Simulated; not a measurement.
# Thickness series of a HfB2/SiC/TaN junction, part 3 of 7

How fast does the current through HfB2/SiC/TaN fall with each added layer? The lower electrode is HfB2 AlB2(0001), the upper one TaN rock salt(111); the barrier is SiC zinc blende(111) (whole bilayers). In the first transport cell, after relaxation, the nearest pair of electrode and barrier is B–Si at 2.95 Å, along the normal, too long for a bond, at the lower face and N–Si at 1.79 Å, along the normal, at the upper one. A gap without bonds adds to the barrier. All share a net of side 3.097 Å, which strains the lower electrode by -1.7 %, the upper one by -0.9 % and the barrier by +0.0 %, against typed lattice constants near PBE's. The first steps treat the bulk electrodes alone.

PBE DFT, plane waves, PAW files (the session's first sound run).

So far: Starting point; The strained electrode, 3 atoms, electrode HfB2 AlB2(0001); The strained electrode, 6 atoms, electrode TaN rock salt(111).

## (4) Relaxing the interfaces

System of this step: HfB2/SiC/TaN. The cell holds 16 atoms: 2 Hf, 4 B, 3 C, 3 Si, 2 N and 2 Ta. Cell: a = 3.097 Å, b = 3.097 Å, c = 33.809 Å, α = 90.0°, β = 90.0°, γ = 120.0°. Vacuum lies along c.

Tunnelling depends exponentially on distance, so the interfaces are relaxed first. A short slab in vacuum serves: only the barrier and the layers next to it are taken over, and later cells can add or drop layers in the barrier's middle. The dipole correction removes the field that unlike faces would set up across the vacuum.

The input, input.yaml:

```yaml
crystal:
  lattice:
    - [3.097, 0.0, 0.0]
    - [-1.5485, 2.6820806755, 0.0]
    - [0.0, 0.0, 33.8087982688]
  atoms:
    - { symbol: Hf, position: [0.0, 0.0, 0.2366247962] }
    - { symbol: B, position: [0.33333333, 0.66666667, 0.2888464755] }
    - { symbol: B, position: [0.66666667, 0.33333333, 0.2888464755] }
    - { symbol: Hf, position: [0.0, 0.0, 0.3410681549] }
    - { symbol: B, position: [0.33333333, 0.66666667, 0.3932898342] }
    - { symbol: B, position: [0.66666667, 0.33333333, 0.3932898342] }
    - { symbol: C, position: [0.0, 0.0, 0.4258257437] }
    - { symbol: Si, position: [0.33333333, 0.66666667, 0.4445255149] }
    - { symbol: C, position: [0.33333333, 0.66666667, 0.5006248284] }
    - { symbol: Si, position: [0.66666667, 0.33333333, 0.5193245996] }
    - { symbol: C, position: [0.66666667, 0.33333333, 0.5754239132] }
    - { symbol: Si, position: [0.0, 0.0, 0.5941236844] }
    - { symbol: "N", position: [0.0, 0.0, 0.6494347305] }
    - { symbol: Ta, position: [0.33333333, 0.66666667, 0.6874148883] }
    - { symbol: "N", position: [0.66666667, 0.33333333, 0.725395046] }
    - { symbol: Ta, position: [0.0, 0.0, 0.7633752038] }
kpoints:
  mp_grid: { grid: [8, 8, 1] }
scf:
  occupations: { method: fermi_dirac, width: 0.1 }
  max_iter: 150
hamiltonian:
  xc: pbe
efield:
  axis: 3
  dipole_correction: true
relax:
  f_tol: 0.04
  max_steps: 60
output:
  forces: true
```

On the command line:

```
> dft run input.yaml --threads 4 --pin off --max-ram 10240MiB --backend cpu --events-out ev --progress --plain --runs-dir out
```

Numbers of over 12 decimals in the logs are rounded to 6 here.

Output:

```text
[...]
Crystal: 16 atoms, lattice volume = 280.830 Å³
Basis set: ecut = 420 eV, 5465 PW (Γ), exchange–correlation on 48×48×480 points (8 copies of the dense FFT grid, shifted against one another)
Bands: 78, of which v1, the nominal top of the filled ones, is band 62 counted from 1 (61 counted from 0)
Symmetry: 6 space group operations
[...]
k-points: 10 of 64 (time reversal used)
[...]
SCF iter   1: F=—  HF=-55358.074996 eV  |F-HF|=—  |Δ(HF+E_count)|=         —  Δρ=1.10e-2  dr2=1.06e1  ethr=1.77e-3  p=0.015 e·Å  D=9.87e-3 V/Å  ΔV_dip=-0.33 eV  dr2_dipole=5.01e-1  V_vac-E_F(+/−)=5.10/5.45 eV  ⟨swp⟩=8.5  Hψ=4119  notcnv=0  defer=6
efield: sawtooth ramp at fractional position 0.9500 (placed from the atoms, in the widest stretch of the axis that holds none; the zero of the levels goes with the place), width 0.1000; the density the first Hamiltonian is built on has a dipole p = 0.015 e·Å; the dipole correction subtracts the counter field D = 9.87e-3 V/Å, which shifts the + side's vacuum level by -0.33 eV against the − side's; the planar-averaged density in the ramp window peaks in size at 1.1e-4 e/Å³
[...]
SCF iter   2: F=—  HF=-55357.872728 eV  |F-HF|=—  |Δ(HF+E_count)|=   2.02e-1  Δρ=3.41e-3  dr2=1.03e-1  ethr=1.77e-3  p=-0.007 e·Å  D=-4.75e-3 V/Å  ΔV_dip=0.16 eV  dr2_dipole=8.73e-3  V_vac-E_F(+/−)=4.87/4.71 eV  ⟨swp⟩=2.2  Hψ=1014  notcnv=0  defer=15
[...]
SCF iter   7: F=-55357.865513 eV  HF=-55357.865517 eV  |F-HF|=3.93e-6  |Δ(HF+E_count)|=   1.82e-6  Δρ=2.44e-5  dr2=5.47e-6  ethr=3.23e-8  p=-0.014 e·Å  D=-8.95e-3 V/Å  ΔV_dip=0.30 eV  dr2_dipole=5.40e-7  V_vac-E_F(+/−)=4.91/4.61 eV  ⟨swp⟩=5.4  Hψ=3004  notcnv=0
WARN: efield: at this solve's end the planar-averaged density reaches 1.09e-5 e/Å³ inside the ramp window [0.9204, 0.0796] (bound 1e-5 e/Å³), and -1.41e-6 e/Å³ on another of its planes; the window's nearer edge stands 5.31 Å from this solve's nearest atom along the axis. Its work functions, free energy, forces, stress, dipole, levels and responses can be off, and this figure does not tell by how much. A short vacuum, a low `basis.ecutwfc` or `basis.ecutrho_ratio` and negative occupations (`scf.occupations.method`) can put density there. See the manual's quickstart, § The vacuum guard
SCF 1 converged in 7 iterations: F = -55357.865513 eV  dr2 = 5.47e-6
[...]
relax step   1: F+E_penalty+E_count = -55357.86551331 eV  Δ(F+E_penalty+E_count) = +0.000e0 eV  max|allowed force component| = 7.920e0 eV/Å  Δτ_max = 0.0000 Å  (7 SCF iters, dr2 threshold 4.00e-5 eV, accepted)
[...]
SCF iter   1: F=—  HF=-55359.577185 eV  |F-HF|=—  |Δ(HF+E_count)|=         —  Δρ=1.40e-2  dr2=1.67e0  ethr=1.38e-3  p=-0.014 e·Å  D=-8.95e-3 V/Å  ΔV_dip=0.30 eV  dr2_dipole=1.39e-1  V_vac-E_F(+/−)=4.96/4.66 eV  ⟨swp⟩=1.1  Hψ=3110  notcnv=0  defer=13
efield: sawtooth ramp at fractional position 0.9482 (placed anew in the vacuum of the place that an earlier solve handed on: the zero of the levels moves with the ramp), width 0.1000; the density the first Hamiltonian is built on has a dipole p = -0.014 e·Å; the dipole correction subtracts the counter field D = -8.95e-3 V/Å, which shifts the + side's vacuum level by +0.30 eV against the − side's; the planar-averaged density in the ramp window peaks in size at 1.2e-5 e/Å³
[...]
SCF iter   2: F=—  HF=-55359.476975 eV  |F-HF|=—  |Δ(HF+E_count)|=   1.00e-1  Δρ=9.48e-3  dr2=8.02e-1  ethr=1.35e-3  p=-0.012 e·Å  D=-7.96e-3 V/Å  ΔV_dip=0.27 eV  dr2_dipole=1.67e-1  V_vac-E_F(+/−)=4.91/4.64 eV  ⟨swp⟩=3.1  Hψ=1487  notcnv=0  defer=13
[...]
SCF iter   7: F=-55359.341987 eV  HF=-55359.342021 eV  |F-HF|=3.37e-5  |Δ(HF+E_count)|=   2.31e-6  Δρ=3.89e-5  dr2=3.16e-5  ethr=8.06e-8  p=-0.010 e·Å  D=-6.31e-3 V/Å  ΔV_dip=0.21 eV  dr2_dipole=5.80e-6  V_vac-E_F(+/−)=4.89/4.68 eV  ⟨swp⟩=3.9  Hψ=3331  notcnv=0
SCF 2 converged in 7 iterations: F = -55359.341987 eV  dr2 = 3.16e-5
relax step   2: F+E_penalty+E_count = -55359.34198748 eV  Δ(F+E_penalty+E_count) = -1.476e0 eV  max|allowed force component| = 5.097e0 eV/Å  Δτ_max = 0.1947 Å  (7 SCF iters, dr2 threshold 1.00e-4 eV, accepted)
[...]
SCF iter   1: F=—  HF=-55361.756263 eV  |F-HF|=—  |Δ(HF+E_count)|=         —  Δρ=1.81e-2  dr2=3.17e0  ethr=2.55e-3  p=-0.010 e·Å  D=-6.31e-3 V/Å  ΔV_dip=0.21 eV  dr2_dipole=6.22e-1  V_vac-E_F(+/−)=5.08/4.87 eV  ⟨swp⟩=1.0  Hψ=3379  notcnv=0  defer=9
efield: sawtooth ramp at fractional position 0.9482 (handed on by an earlier solve), width 0.1000; the density the first Hamiltonian is built on has a dipole p = -0.010 e·Å; the dipole correction subtracts the counter field D = -6.31e-3 V/Å, which shifts the + side's vacuum level by +0.21 eV against the − side's; the planar-averaged density in the ramp window peaks in size at 8.9e-6 e/Å³
[...]
SCF iter   2: F=—  HF=-55361.457636 eV  |F-HF|=—  |Δ(HF+E_count)|=   2.99e-1  Δρ=1.10e-2  dr2=9.14e-1  ethr=2.55e-3  p=-0.006 e·Å  D=-3.95e-3 V/Å  ΔV_dip=0.13 eV  dr2_dipole=1.33e-1  V_vac-E_F(+/−)=4.87/4.74 eV  ⟨swp⟩=3.3  Hψ=1438  notcnv=0  defer=9
[...]
SCF iter   7: F=-55361.289632 eV  HF=-55361.289643 eV  |F-HF|=1.11e-5  |Δ(HF+E_count)|=   7.74e-5  Δρ=4.91e-5  dr2=1.57e-5  ethr=8.06e-8  p=-0.006 e·Å  D=-3.85e-3 V/Å  ΔV_dip=0.13 eV  dr2_dipole=9.03e-7  V_vac-E_F(+/−)=4.86/4.73 eV  ⟨swp⟩=4.1  Hψ=3518  notcnv=0
SCF 3 converged in 7 iterations: F = -55361.289632 eV  dr2 = 1.57e-5
relax step   3: F+E_penalty+E_count = -55361.28963218 eV  Δ(F+E_penalty+E_count) = -1.948e0 eV  max|allowed force component| = 2.783e0 eV/Å  Δτ_max = 0.1949 Å  (7 SCF iters, dr2 threshold 1.00e-4 eV, accepted)
[...]
relax step   4: F+E_penalty+E_count = -55362.16103969 eV  Δ(F+E_penalty+E_count) = -8.714e-1 eV  max|allowed force component| = 9.746e-1 eV/Å  Δτ_max = 0.1950 Å  (7 SCF iters, dr2 threshold 1.00e-4 eV, accepted)
[...]
relax step   5: F+E_penalty+E_count = -55362.64019704 eV  Δ(F+E_penalty+E_count) = -4.792e-1 eV  max|allowed force component| = 7.164e-1 eV/Å  Δτ_max = 0.2000 Å  (7 SCF iters, dr2 threshold 1.00e-4 eV, accepted)
[...]
relax step   6: F+E_penalty+E_count = -55362.90966184 eV  Δ(F+E_penalty+E_count) = -2.695e-1 eV  max|allowed force component| = 3.932e-1 eV/Å  Δτ_max = 0.2000 Å  (7 SCF iters, dr2 threshold 6.29e-5 eV, accepted)
[...]
relax step   7: F+E_penalty+E_count = -55363.01068395 eV  Δ(F+E_penalty+E_count) = -1.010e-1 eV  max|allowed force component| = 1.762e-1 eV/Å  Δτ_max = 0.2000 Å  (7 SCF iters, dr2 threshold 4.66e-5 eV, accepted)
[...]
relax step   8: F+E_penalty+E_count = -55363.01414624 eV  Δ(F+E_penalty+E_count) = -3.462e-3 eV  max|allowed force component| = 2.088e-1 eV/Å  Δτ_max = 0.0571 Å  (8 SCF iters, dr2 threshold 6.23e-6 eV, accepted)
[...]
relax step   9: F+E_penalty+E_count = -55363.01721236 eV  Δ(F+E_penalty+E_count) = -3.066e-3 eV  max|allowed force component| = 5.913e-2 eV/Å  Δτ_max = 0.0347 Å  (7 SCF iters, dr2 threshold 8.75e-6 eV, accepted)
SCF iter   1: F=—  HF=-55363.018417 eV  |F-HF|=—  |Δ(HF+E_count)|=         —  Δρ=1.04e-3  dr2=2.87e-2  ethr=2.58e-4  p=-0.010 e·Å  D=-6.32e-3 V/Å  ΔV_dip=0.21 eV  dr2_dipole=7.93e-3  V_vac-E_F(+/−)=4.85/4.63 eV  ⟨swp⟩=2.0  Hψ=1149  notcnv=0  defer=23
[...]
SCF iter   7: F=-55363.017766 eV  HF=-55363.017766 eV  |F-HF|=1.23e-8  |Δ(HF+E_count)|=   2.98e-8  Δρ=2.55e-6  dr2=2.60e-8  ethr=8.06e-11  p=-0.010 e·Å  D=-6.38e-3 V/Å  ΔV_dip=0.22 eV  dr2_dipole=4.99e-9  V_vac-E_F(+/−)=4.85/4.63 eV  ⟨swp⟩=5.7  Hψ=3048  notcnv=0
[...]
SCF 10 converged in 7 iterations: F = -55363.017766 eV  dr2 = 2.60e-8
relax step  10: F+E_penalty+E_count = -55363.01776625 eV  Δ(F+E_penalty+E_count) = -5.539e-4 eV  max|allowed force component| = 1.920e-2 eV/Å  Δτ_max = 0.0137 Å  (7 SCF iters, accepted)
SCF converged after 7 iterations
Free energy (F): -55363.017766 eV
[...]
Internal energy: -55362.807298 eV  (E = F + TS)
E sigma→0 (E₀):  -55362.912532 eV
Entropy (-TS):   -0.210468 eV (-13.154 meV/atom)
Fermi energy:    7.767427 eV
Dipole field:    D = -0.006304 V/Å  (p = -0.009784 e·Å, saw-weighted, corrected)
Work function:   Φ+ = 4.8462 eV   Φ− = 4.6327 eV
Levels:          The Fermi level and band energies are counted from a zero that moves with the ramp; work functions are not
Vacuum region:   at the solve's end the planar-averaged density reaches 4.36e-5 e/Å³ inside the ramp window [0.9186, 0.0778] (bound 1e-5 e/Å³); by the running means of the window's planes the mean density over a ramp is at most 4.34e-5 e/Å³, which is held to the bound (the quickstart, § The vacuum guard, A window that rings)
[...]
--- Forces (eV/Å), atoms counted from 1 ---
  atom   1  Hf     0.00000000     0.00000000     0.00558908
  atom   2  B      0.00000000     0.00000000    -0.00221480
  atom   3  B     -0.00000000    -0.00000000    -0.00202550
  atom   4  Hf     0.00000000     0.00000000     0.00440312
  atom   5  B      0.00000000     0.00000000    -0.00023755
  atom   6  B     -0.00000000    -0.00000000    -0.00191777
  atom   7  C      0.00000000     0.00000000    -0.01919560
  atom   8  Si    -0.00000000    -0.00000000     0.01785411
  atom   9  C      0.00000000     0.00000000    -0.01051917
  atom  10  Si    -0.00000000    -0.00000000     0.01512220
  atom  11  C      0.00000000     0.00000000    -0.00185578
  atom  12  Si    -0.00000000    -0.00000000    -0.00980281
  atom  13  N     -0.00000000    -0.00000000     0.00863584
  atom  14  Ta    -0.00000000    -0.00000000    -0.00299979
  atom  15  N      0.00000000     0.00000000    -0.00251951
  atom  16  Ta    -0.00000000    -0.00000000     0.00172415
  max |Σ_I F_I| component: 4.02e-5 eV/Å
--- Relaxed structure (10 steps of the walk, 10 accepted, 0 SCFs on fresh bases) ---
  F+E_penalty+E_count = -55363.01776625 eV   max|allowed force component| = 1.920e-2 eV/Å
  atoms:
    - { symbol: Hf, position: [-7.577177069085148e-18, 0, 0.217869] }
    - { symbol: B, position: [0.333333, 0.666667, 0.268253] }
    - { symbol: B, position: [0.666667, 0.333333, 0.268257] }
    - { symbol: Hf, position: [-8.159258104546341e-18, 0, 0.320872] }
    - { symbol: B, position: [0.333333, 0.666667, 0.370288] }
    - { symbol: B, position: [0.666667, 0.333333, 0.370552] }
    - { symbol: C, position: [8.269841213439219e-18, 0, 0.446296] }
    - { symbol: Si, position: [0.333333, 0.666667, 0.457554] }
    - { symbol: C, position: [0.333333, 0.666667, 0.516450] }
    - { symbol: Si, position: [0.666667, 0.333333, 0.533723] }
    - { symbol: C, position: [0.666667, 0.333333, 0.591153] }
    - { symbol: Si, position: [5.761994816477501e-18, 0, 0.608386] }
    - { symbol: N, position: [4.7949740869632834e-18, 0, 0.661304] }
    - { symbol: Ta, position: [0.333333, 0.666667, 0.696161] }
    - { symbol: N, position: [0.666667, 0.333333, 0.733217] }
    - { symbol: Ta, position: [1.504773622803431e-18, 0, 0.767100] }
```

Elapsed: 43 s, on 4 threads of Arm Neoverse V2, shared host; peak memory 0.91 GiB; 2.8 min of CPU time.

Relaxation path:

```
step  energy less that of the first step (eV)  largest force component (eV/Å)
   1                                   0.0000                          7.9201
   2                                  -1.4765                          5.0973
   3                                  -3.4241                          2.7834
   4                                  -4.2955                          0.9746
   5                                  -4.7747                          0.7164
   6                                  -5.0441                          0.3932
   7                                  -5.1452                          0.1762
   8                                  -5.1486                          0.2088
   9                                  -5.1517                          0.0591
  10                                  -5.1523                          0.0192
```

The run keeps the 6 symmetry operations that it works with, so distortions that break them were not tested.

The atoms that moved most (Å):

```
atom     dx     dy      dz  length
  B5  0.000  0.000  -0.778   0.778
  B6  0.000  0.000  -0.769   0.769
  B2  0.000  0.000  -0.696   0.696
  B3  0.000  0.000  -0.696   0.696
  C7  0.000  0.000   0.692   0.692
 Hf4  0.000  0.000  -0.683   0.683
 Hf1  0.000  0.000  -0.634   0.634
  C9  0.000  0.000   0.535   0.535
```

Final coordinates:

```cif
data_structure
_symmetry_space_group_name_H-M 'P 1'
_symmetry_Int_Tables_number 1
_cell_length_a 3.0970
_cell_length_b 3.0970
_cell_length_c 33.8088
_cell_angle_alpha 90.000
_cell_angle_beta 90.000
_cell_angle_gamma 120.000
_cell_volume 280.83
loop_
_atom_site_label
_atom_site_type_symbol
_atom_site_fract_x
_atom_site_fract_y
_atom_site_fract_z
_atom_site_occupancy
Hf1 Hf 0.00000 0.00000 0.21787 1
B2 B 0.33333 0.66667 0.26825 1
B3 B 0.66667 0.33333 0.26826 1
Hf4 Hf 0.00000 0.00000 0.32087 1
B5 B 0.33333 0.66667 0.37029 1
B6 B 0.66667 0.33333 0.37055 1
C7 C 0.00000 0.00000 0.44630 1
Si8 Si 0.33333 0.66667 0.45755 1
C9 C 0.33333 0.66667 0.51645 1
Si10 Si 0.66667 0.33333 0.53372 1
C11 C 0.66667 0.33333 0.59115 1
Si12 Si 0.00000 0.00000 0.60839 1
N13 N 0.00000 0.00000 0.66130 1
Ta14 Ta 0.33333 0.66667 0.69616 1
N15 N 0.66667 0.33333 0.73322 1
Ta16 Ta 0.00000 0.00000 0.76710 1
```

Numbers from this step:

* free energy: -55363.0178 eV
* Fermi energy: 7.767 eV

The largest force component on a free atom ends at 0.019 eV/Å. At one or more of this run's solves the program warned of density in the dipole ramp over its bound, where dipole, forces and levels can be off.

[end of part 3 of 7]

[Logs are printed without paths, hosts, clocks, repeated set-up lines and the standing remarks that a program may print on its own settings, such as how far it seeks lower states.]

[Hosts, paths, dates, database ids (printed as entryN), source tags and the programs' standing remarks are cut or masked in the printed files.]
